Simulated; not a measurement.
## KTaSe3 (model cell, started as cubic perovskite with Ta in the octahedra), mode at q = (-0.5, -0.5, -0.5) of 50.9i cm⁻¹, pattern of space group no. 167: energy from the parent against largest atomic shift, fitted and tested on a withheld row

System: KTaSe3 (model cell, started as cubic perovskite with Ta in the octahedra), mode at q = (-0.5, -0.5, -0.5) of 50.9i cm⁻¹, pattern of space group no. 167, 2 K, 2 Ta and 6 Se in the cell. Cell as run: a = 7.068, b = 7.068, c = 7.068 Å, angles 90.0, 60.0, 60.0°, 10 atoms. From the study “What KTaSe3 (model cell, started as cubic perovskite with Ta in the octahedra) distorts into”.

Method: DFT LDA, scalar-relativistic, plane waves, PAW. Settings shared by all rows: cutoff 420 eV, 6×6×6 k-mesh, Methfessel-Paxton occupations, smearing width 0.15 eV. Each path keeps the symmetry of its pattern, so a lower phase may lie along a pattern not tried. Spin-orbit coupling is left out, which can matter for the heavy elements here. The starting cell was built on a prototype and not taken from a measurement, so the phase need not exist.

The table, with one value held back:

| largest atomic shift (Å) | energy from the parent (meV/atom) |
| --- | --- |
| 0 | 0.00 |
| 0.04 | -0.22 |
| 0.08 | ? |
| 0.14 | -2.56 |
| 0.22 | -5.94 |
| 0.32 | -10.65 |
| 0.45 | -10.00 |
| 0.6 | 19.98 |

**Question.** Choose a law, fit it, and give the withheld energy from the parent (largest atomic shift = 0.08 Å).

**Law.** Measured from the parent, where it is zero, the energy is expanded in even powers of the amplitude, as for a mode whose two signs are alike. In symbols, E = c2 u² + c4 u⁴ + c6 u⁶, with energy from the parent in meV/atom.

**Fit.** Least squares on 6 rows gives c2 = -144.244, c4 = 353.952 and c6 = 558.177.

```
largest atomic shift (Å)  computed      fit  computed − fit
                    0.04     -0.22   -0.230           0.010
                    0.14     -2.56   -2.687           0.127
                    0.22     -5.94   -6.089           0.149
                    0.32    -10.65  -10.460          -0.190
                    0.45    -10.00  -10.060           0.060
                     0.6     19.98   19.987          -0.007
```

The quadratic term is negative, so the parent is unstable along this mode; the fit's minimum lies at u = 0.388 Å, 11.8 meV/atom down.

**Prediction.** At largest atomic shift = 0.08 Å the law predicts -0.909 meV/atom. The computed value is -0.85 meV/atom, 0.059 above the prediction. The row lies between fitted rows, so this is an interpolation. The miss is smaller than the rms residual of the fit, 0.114.

Measured cost of this study's runs, whether or not they are used above (LDA, KTaSe3, cutoff 420 eV), all on 8 threads of Intel Xeon Platinum 8375C at 2.90GHz (Ice Lake), shared host:

| run | atoms | k-mesh | q-mesh | runs | wall time |
| --- | --- | --- | --- | --- | --- |
| SCF | 5 | 4×4×4 | – | 1 | 2.1 s |
| cell relaxation | 5 | 6×6×6 | – | 2 | 11 to 19 s each |
| SCF | 5 | 6×6×6 | – | 1 | 3.6 s |
| DFPT phonons | 5 | 6×6×6 | 2×2×2 | 1 | 4.4 min |
| SCF | 10 | 6×6×6 | – | 17 | 6.4 to 37 s each |
| cell relaxation | 10 | 6×6×6 | – | 1 | 1.7 min |
| DFPT phonons | 10 | 6×6×6 | – | 1 | 12 min |

[Logs are printed without paths, hosts, clocks, repeated set-up lines and the standing remarks that a program may print on its own settings, such as how far it seeks lower states.]

[Hosts, paths, dates, database ids (printed as entryN), source tags and the programs' standing remarks are cut or masked in the printed files.]
